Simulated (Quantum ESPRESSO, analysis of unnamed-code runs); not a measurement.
Computed results, one entry a study.

### InP (F-43m):Al_In (0), modes by finite differences (Quantum ESPRESSO)

The cell holds 64 atoms: 31 In, 32 P and 1 Al. Cell: a = 11.874 Å, b = 11.874 Å, c = 11.874 Å, α = 90.0°, β = 90.0°, γ = 90.0°. It derives from InP. Nearest the centre at fractional (0.500, 0.500, 0.500): Al57 at 0.00 Å, P46 at 2.41 Å, P53 at 2.41 Å, P8 at 2.41 Å, P31 at 2.42 Å, In44 at 4.15 Å, In50 at 4.15 Å, In59 at 4.15 Å.

| Quantity | Value |
| --- | --- |
| method | Quantum ESPRESSO plane-wave DFT, PBE, GBRV 1.5 PBE potentials; relaxation of all atoms of a defect supercell at fixed charge in a uniform background (and 2 further levels or steps) |
| program | Quantum ESPRESSO 7.5 and analysis of the unnamed code runs 0.2.0 |
| settings of one run | cutoff 612.256 eV, 291 bands, valence Al: 3.0, P: 5.0, In: 13.0 e, potential kinds Al: us, P: us, In: us |
| cost | 31 runs, 1.9 h in all on 4 MPI ranks of Arm Neoverse V1, shared host (the runs of this entry) |
| notes | Limits: harmonic modes at zero temperature, one cell at the zone centre, and PBE’s own bond lengths, which move frequencies by a few per cent; hydrogen in a bridge or a short hydrogen bond is strongly anharmonic, and modes on the outer displaced atoms depend on the cut. |
| atoms displaced | 5 |
| highest modes | 376 (3 modes), 308, 288 (3 modes), 286 (2 modes) cm⁻¹ |
| highest mode lies on | Al57, share 0.54 |

The highest mode lies at 376 cm⁻¹, with a share of 0.54 on Al57. In the relaxed cell the nearest neighbours of Al57 are P46 at 2.41 Å, P8 at 2.41 Å and P53 at 2.41 Å.

[Hosts, paths, dates, database ids (printed as entryN), source tags and the programs' standing remarks are cut or masked in the printed files.]
